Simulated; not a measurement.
**Charge state −1 of V_Si in SiC (F-43m)**

How does the lattice of SiC (F-43m) respond to V_Si at charge −1, and which states lie at the filling edge? The model is a cell of 128 host atoms with 1 Si taken out.

Program: an electronic-structure code. Level of theory: plane-wave PAW DFT, PBEsol; relaxation of all atoms of a supercell at fixed charge in a uniform background; PAW set soft_1. Results are calculated unless marked as measured.

### 1. The starting structure

The cell holds 127 atoms: 63 Si and 64 C. Cell: a = 12.323 Å, b = 12.323 Å, c = 12.323 Å, α = 60.0°, β = 60.0°, γ = 60.0°. It derives from SiC (space group F-43m). Nearest the centre at fractional (0.500, 0.500, 0.500): C84 at 1.89 Å, C54 at 1.89 Å, C78 at 1.89 Å, C85 at 1.89 Å, Si108 at 3.08 Å, Si55 at 3.08 Å, Si61 at 3.08 Å, Si53 at 3.08 Å. The cell carries charge −1.

Screening for the image-charge correction: ε∞ = 7.06, ε0 = 10.44, computed on the host (DFPT, PBEsol).

The cell's shortest repeat is 12.3 Å.

Spin is on, and the cell's moment is fixed at 3 μB.

### 2. Geometry, PBEsol

Random displacements of about 0.04 Å break the site symmetry at the start, so that the relaxation can reach a distorted minimum if there is one. Forces are taken at one point at (¼, ¼, ¼). The cell holds 1 electron more than the neutral one, with a uniform background that keeps it neutral on the whole. The moment is locked at 3 μB to get this spin state; other moments, where tried, are runs of their own.

Input file qm1_M3.relax/input.yaml:

```yaml
crystal:
  lattice:
    - [0.0, 2.1784557, 2.1784557]
    - [2.1784557, 0.0, 2.1784557]
    - [2.1784557, 2.1784557, 0.0]
  atoms:
    - { symbol: Si, position: [0.0, 0.0, 0.0] }
    - { symbol: C, position: [0.25, 0.25, 0.25] }
  supercell: [4, 4, 4]
  defects: [{ vacancy: 84 }]
total_charge: -1
basis:
  ecutwfc: 420
  xc_grid: 2
hamiltonian:
  xc: pbesol
  pseudopotentials: { kind: paw, paw: { folder: soft_1 }, xc_functional: pbe }
kpoints:
  mp_grid: { grid: [1, 1, 1], shift: [0.25, 0.25, 0.25] }
magnetization:
  spin_polarized: true
  initial_magnetization: 3
  spin_locking: { lock_magnetization: hard }
scf:
  occupations: { method: fixed }
  max_iter: 60
output:
  forces: true
  charged_corrections:
    epsilon: 7.06
    static_epsilon: 10.44
    defect_position: [0.5, 0.5, 0.5]
relax:
  f_tol: 0.015
  max_steps: 60
  random_displacement: { amplitude: 0.04, seed: 5758 }
checkpoint:
  write: "../qm1_M3.relax.run"
  compress: false
  write_wavefunctions: true
  write_every: 100000
```

On the command line:

```
dft run input.yaml --threads 32 --pin off --max-ram 84787MiB --backend cuda --events-out ev --progress --plain --runs-dir out --max-vram 78GiB
```

Numbers of over 12 decimals in the logs are rounded to 6 here.

Output:

```text
[... repeated set-up lines and file paths are left out, and long positions are rounded to six places ...]
Engine: dft, aarch64-unknown-linux-gnu
Pseudopotentials: kind: paw
Pseudopotential: Si, paw, valence charge 4, recommended cutoff 420 eV (normal), soft_1/Si.paw
Pseudopotential: C, paw, valence charge 4, recommended cutoff 420 eV (normal), soft_1/C.paw
Functional definition: PBEsol
  exchange = pbesol_x
  correlation = pbesol_c
[...]
Crystal: 127 atoms, lattice volume = 1323.293 Å³
Basis set: ecut = 420 eV, 25893 PW (Γ), exchange–correlation on 180×180×180 points (8 copies of the dense FFT grid, shifted against one another)
Bands: 383, of which v1, the nominal top of the filled ones, is band 255 counted from 1 (254 counted from 0)
Symmetry: 1 space group operations
k-points: 1
Non-local potential: Si, projectors of the file, l = 0: 2, l = 1: 2, l = 2: 1
Non-local potential: C, projectors of the file, l = 0: 2, l = 1: 2, l = 2: 1
PAW form: soft (Blöchl's): semilocal exchange-correlation on the pseudo side does not see the compensation charge
PAW frozen core: Si, regenerated for the run's functional, and the local potential with it (the file was generated under x = pbe(κ = 0.804, μ = 0.219515), c = pbe(β = 0.066725))
PAW frozen core: C, regenerated for the run's functional, and the local potential with it (the file was generated under x = pbe(κ = 0.804, μ = 0.219515), c = pbe(β = 0.066725))
PAW one-centre angular grid: Si, 110 points (default); XC on 64 Gauss nodes
PAW one-centre angular grid: C, 110 points (default); XC on 64 Gauss nodes
Initial density: superposition of atomic densities (chi_scale 0.1, normalization cell)
Starting moments: Σ|m| = 3 μB on 127 of 127 sites
Initial wavefunctions: pseudopotential atomic-orbital guess
[...]
Functional: x = pbesol(κ = 0.804, μ = 0.123457), c = pbesol(β = 0.046)
SCF iter   1: F=—  HF=-55059.793918 eV  |Δ(HF+E_count)|=         —  Δρ=7.29e-2 (↑7.29e-2 ↓7.25e-2)  dr2=3.40e2  dr2_m=8.43e-1  M=3.000 μB ∫|m|=3.060 μB  Hψ=2592
preconditioner: auto → Resta (q_TF=auto, 2.327 Å⁻¹)  ε∞=4.2  [insulator: Δε(μ)=1.470 eV  Ē_g=12.788 eV  n_scr=282 (ndim 8)  ℏωp=23.0 eV  f_vac=0.000  ε∞_Penn≈4.2]
spin=Collinear: Resta preconditioning applied to the charge; magnetization (m = ρ↑ − ρ↓) channel mixes plain (no charge-response kernel on spin).
SCF iter   2: F=—  HF=-54983.567329 eV  |Δ(HF+E_count)|=    7.62e1  Δρ=4.10e-2 (↑4.10e-2 ↓4.09e-2)  dr2=1.04e2  dr2_m=3.94e-1  M=3.000 μB ∫|m|=3.039 μB  Hψ=1296
[...]
SCF iter   9: F=-54951.053220 eV  HF=-54951.053220 eV  |Δ(HF+E_count)|=   3.22e-7  Δρ=4.51e-6 (↑2.91e-6 ↓4.51e-6)  dr2=5.79e-7  dr2_m=7.12e-8  M=3.000 μB ∫|m|=3.194 μB  Hψ=1992
SCF 1 converged in 9 iterations: F = -54951.053220 eV  dr2 = 5.79e-7
  greatest PAW one-centre occupation: 0.679 electrons in one spin orbital (limit 2), on the C atom at site 53 (counted from 0), in its partial waves of l = 0
relax step   1: F+E_penalty+E_count = -54951.05321971 eV  Δ(F+E_penalty+E_count) = +0.000e0 eV  max|allowed force component| = 2.345e0 eV/Å  Δτ_max = 0.0000 Å  (9 SCF iters, dr2 threshold 5.63e-6 eV, accepted)
[... the SCF cycles and remarks between the steps are left out from here to the last step ...]
relax step   2: F+E_penalty+E_count = -54953.44386089 eV  Δ(F+E_penalty+E_count) = -2.391e0 eV  max|allowed force component| = 1.157e0 eV/Å  Δτ_max = 0.1320 Å  (6 SCF iters, dr2 threshold 1.00e-4 eV, accepted)
relax step   3: F+E_penalty+E_count = -54954.25490752 eV  Δ(F+E_penalty+E_count) = -8.110e-1 eV  max|allowed force component| = 5.640e-2 eV/Å  Δτ_max = 0.0621 Å  (6 SCF iters, dr2 threshold 8.37e-5 eV, accepted)
relax step   4: F+E_penalty+E_count = -54954.25490910 eV  Δ(F+E_penalty+E_count) = -1.585e-6 eV  max|allowed force component| = 5.648e-2 eV/Å  Δτ_max = 0.0000 Å  (4 SCF iters, accepted)
relax step   5: F+E_penalty+E_count = -54954.25649238 eV  Δ(F+E_penalty+E_count) = -1.583e-3 eV  max|allowed force component| = 2.288e-2 eV/Å  Δτ_max = 0.0107 Å  (6 SCF iters, accepted)
[...]
SCF iter   1: F=—  HF=-54954.256715 eV  |Δ(HF+E_count)|=         —  Δρ=5.07e-5 (↑4.92e-5 ↓5.07e-5)  dr2=2.18e-4  dr2_m=1.90e-6  M=3.000 μB ∫|m|=3.195 μB  Hψ=1419
[...]
SCF iter   2: F=—  HF=-54954.256674 eV  |Δ(HF+E_count)|=   4.14e-5  Δρ=3.46e-5 (↑3.37e-5 ↓3.46e-5)  dr2=9.03e-5  dr2_m=1.04e-6  M=3.000 μB ∫|m|=3.195 μB  Hψ=783
SCF iter   3: F=—  HF=-54954.256791 eV  |Δ(HF+E_count)|=   1.17e-4  Δρ=5.30e-6 (↑4.91e-6 ↓5.30e-6)  dr2=1.18e-6  dr2_m=5.16e-8  M=3.000 μB ∫|m|=3.195 μB  Hψ=898
SCF iter   4: F=—  HF=-54954.256790 eV  |Δ(HF+E_count)|=   1.71e-7  Δρ=1.89e-6 (↑1.71e-6 ↓1.89e-6)  dr2=1.51e-7  dr2_m=7.63e-9  M=3.000 μB ∫|m|=3.195 μB  Hψ=2460
SCF iter   5: F=-54954.256790 eV  HF=-54954.256790 eV  |Δ(HF+E_count)|=   7.96e-9  Δρ=5.77e-7 (↑4.42e-7 ↓5.77e-7)  dr2=1.51e-8  dr2_m=8.55e-10  M=3.000 μB ∫|m|=3.195 μB  Hψ=1792
SCF 6 converged in 5 iterations: F = -54954.256790 eV  dr2 = 1.51e-8
relax step   6: F+E_penalty+E_count = -54954.25679047 eV  Δ(F+E_penalty+E_count) = -2.981e-4 eV  max|allowed force component| = 2.747e-3 eV/Å  Δτ_max = 0.0010 Å  (5 SCF iters, accepted)
[...]
NSCF: frozen V_eff on 1 k-points
the band table was solved once a step of the walk had ended and its energy, with any forces and stress, was formed, with the checks that follow a solve (5061 applications of the Hamiltonian). They found nothing against the state; [...]
SCF converged after 5 iterations
Magnetization: 3.0000 μB (256.0000 up, 253.0000 down)
Absolute magnetization: 3.2012 μB (∫|ρ↑−ρ↓|, with the PAW one-centre terms)
Spin contamination: 0.0138 ħ² per cell (⟨S²⟩ above its minimum at these occupations)
Per-site moments (μB) at R_I (Å): [(2.0267261639305955e-5, 0.778016), (-7.431500558154754e-5, 0.778809), (3.55918814663908e-5, 0.778039), [... 6 left out ...]
Free energy (F): -54954.256790 eV
Harris-Foulkes:  -54954.256790 eV  (|F-HF|=6.75e-9)
Internal energy: -54954.256790 eV  (E = F + TS)
E sigma→0 (E₀):  -54954.256790 eV
Fermi energy:    9.881616 (↑ 9.881616, ↓ 9.162473) eV
--- Per-component energies (eV) ---
  E_band       = 1725.578933
  E_kinetic    = 8488.013675
  E_local      = -6311.086440  (includes V_loc(G=0)·N_el)
  E_nonlocal   = 2884.927982
  E_hartree    = 2086.584881
  E_xc         = -6655.780671
  E_vxc        = -6901.960116  (∫ρ·V_xc dr)
  E_paw        = -37514.484419  (= ΣΔE_a)
  E_vpaw       = -607.488234  (= ΣTr[D̂ρ^β])
  E_aug_tail   = 0.003073  (compensation charges beyond the density's cutoff)
  E_ewald      = -17935.773628
  E_core_change = 3.338755  (= ΣΔE_core)
  E_smearing   = -0.000000  (= −TS)
  E_closure    = -0.000000  (closes the sum)
  E_deformation_potential = -17.884338  (in the stress; not in F)
  Σ components = -54954.256790   (vs F -54954.256790, Δ=0.00e0)
--- Forces (eV/Å), atoms counted from 1 ---
  atom   1  Si    -0.00004410     0.00030124     0.00062578
  atom   2  C     -0.00014425     0.00011305    -0.00059746
  [... 4 atoms left out ...]
  [... 121 more lines of this table ...]
  max |Σ_I F_I| component: 3.69e-5 eV/Å
--- Charged-cell corrections in eV (Makov–Payne, q = -1.000 e, ε = 10.440) ---
  F (periodic)     = -54954.256790  (uncorrected; the corrections below are reported, never added to it)
  E_corr1          = +0.181430  (monopole, q²α_M/2εL)
  F Makov-Payne    = -54954.075361  (F + E_corr1; no measured alignment; for a localised charge, not one spread in a band: unchecked)
  no potential alignment in this run, which stands beside a crystal: run the host's input off dft write-host-input, and read the two finished runs by dft place-levels (neither reads a slab, a wire or a sheet, whose cell leaves a vacuum)
--- Band table (eV) ---
  k-point 0 ↑: bands = ["-6.0884", "-5.4855", "-5.1047", "-5.1046", "-5.0766", "-4.8985", "-4.8985", "-4.8327", "-4.7112", "-4.7112", [... rest cut ...]
  k-point 0 ↓: bands = ["-6.0729", "-5.4696", "-5.0900", "-5.0900", "-5.0665", "-4.8813", "-4.8813", "-4.8065", "-4.6899", "-4.6898", [... rest cut ...]
--- Relaxed structure (6 steps of the walk, 6 accepted, 0 SCFs on fresh bases) ---
  F+E_penalty+E_count = -54954.25679047 eV   max|allowed force component| = 2.747e-3 eV/Å
  atoms:
    - { symbol: Si, position: [0.000226, -0.000109, -0.000323] }
    - { symbol: C, position: [0.062787, 0.062456, 0.062237] }
    [... 4 atoms left out ...]
  [... 121 more lines of this table ...]
```

Elapsed: 11 s, on 1 × NVIDIA GB200 with 32 threads of Arm Neoverse V2, shared host; peak memory 1.9 GiB; 29 s of CPU time.

The steps of the relaxation:

| step | energy less that of the first step (eV) | largest force component (eV/Å) |
| --- | --- | --- |
| 1 | 0.0000 | 2.3449 |
| 2 | -2.3906 | 1.1574 |
| 3 | -3.2017 | 0.0564 |
| 4 | -3.2017 | 0.0565 |
| 5 | -3.2033 | 0.0229 |
| 6 | -3.2036 | 0.0027 |

The atoms that moved most (Å, from the sites as typed, ahead of the random displacement, the mean shift of all atoms taken out):

| atom | dx | dy | dz | length |
| --- | --- | --- | --- | --- |
| C85 | 0.099 | 0.099 | 0.099 | 0.171 |
| C78 | -0.094 | 0.096 | -0.094 | 0.163 |
| C54 | 0.096 | -0.094 | -0.094 | 0.163 |
| C84 | -0.093 | -0.093 | 0.095 | 0.163 |
| Si90 | 0.004 | 0.011 | -0.012 | 0.017 |
| Si114 | 0.011 | 0.005 | -0.012 | 0.017 |
| Si55 | -0.012 | 0.005 | 0.011 | 0.017 |
| Si79 | 0.004 | -0.012 | 0.011 | 0.017 |

The largest force component ends at 0.0027 eV/Å, within the tolerance of 0.015 eV/Å. The energy fell by 3.20 eV, counted from the randomly displaced start.

The atoms nearest to the centre after the run:

| atom | distance (Å) |
| --- | --- |
| C54 | 2.047 |
| C78 | 2.051 |
| C84 | 2.053 |
| C85 | 2.057 |
| Si55 | 3.061 |
| Si61 | 3.063 |
| Si79 | 3.063 |
| Si86 | 3.063 |
| Si92 | 3.065 |
| Si90 | 3.066 |
| Si53 | 3.066 |
| Si108 | 3.067 |
| Si116 | 3.067 |
| Si114 | 3.068 |
| Si77 | 3.068 |
| Si83 | 3.069 |

### 3. Summary of results

```
charge                                                                 : −1
total moment                                                           : 3.00 μB, locked in the input
energy gained in the first finished relaxation of this state as set up : 3.20 eV, from the randomly displaced start
largest displacement from the ideal sites                              : 0.17 Å
atoms nearest to the centre                                            : C 2.05, C 2.05, C 2.05, C 2.06, Si 3.06, Si 3.06, Si 3.06, Si 3.06, Si 3.06, Si 3.07, Si 3.07, Si 3.07, Si 3.07, Si 3.07 Å
```

What this shows: At charge −1 the cell relaxes by 3.20 eV from its start (a figure that depends in part on that start) in its first finished relaxation; after the last one (PBEsol) atoms stand up to 0.17 Å from the ideal sites. The energy fell by 3.204 eV from the randomly displaced start; against the sites as typed, C85 ends farthest off, by 0.17 Å, once the mean shift is taken out. The character of the states at the filling edge was not obtained, because no run with that analysis finished for this charge. Limits: one k-point off the zone centre stands for the whole zone; PBEsol makes the gap too small and tends to spread out bound carriers.

[Logs are printed without paths, hosts, clocks, repeated set-up lines and the standing remarks that a program may print on its own settings, such as how far it seeks lower states.]

[Hosts, paths, dates, database ids (printed as entryN), source tags and the programs' standing remarks are cut or masked in the printed files.]

[A defect's name tells the site on which it was built; relaxed atoms can leave that site.]

[For some hosts the program warned that the k-mesh of the response run may be too coarse for force constants and the static dielectric constant; such warnings are not shown here.]
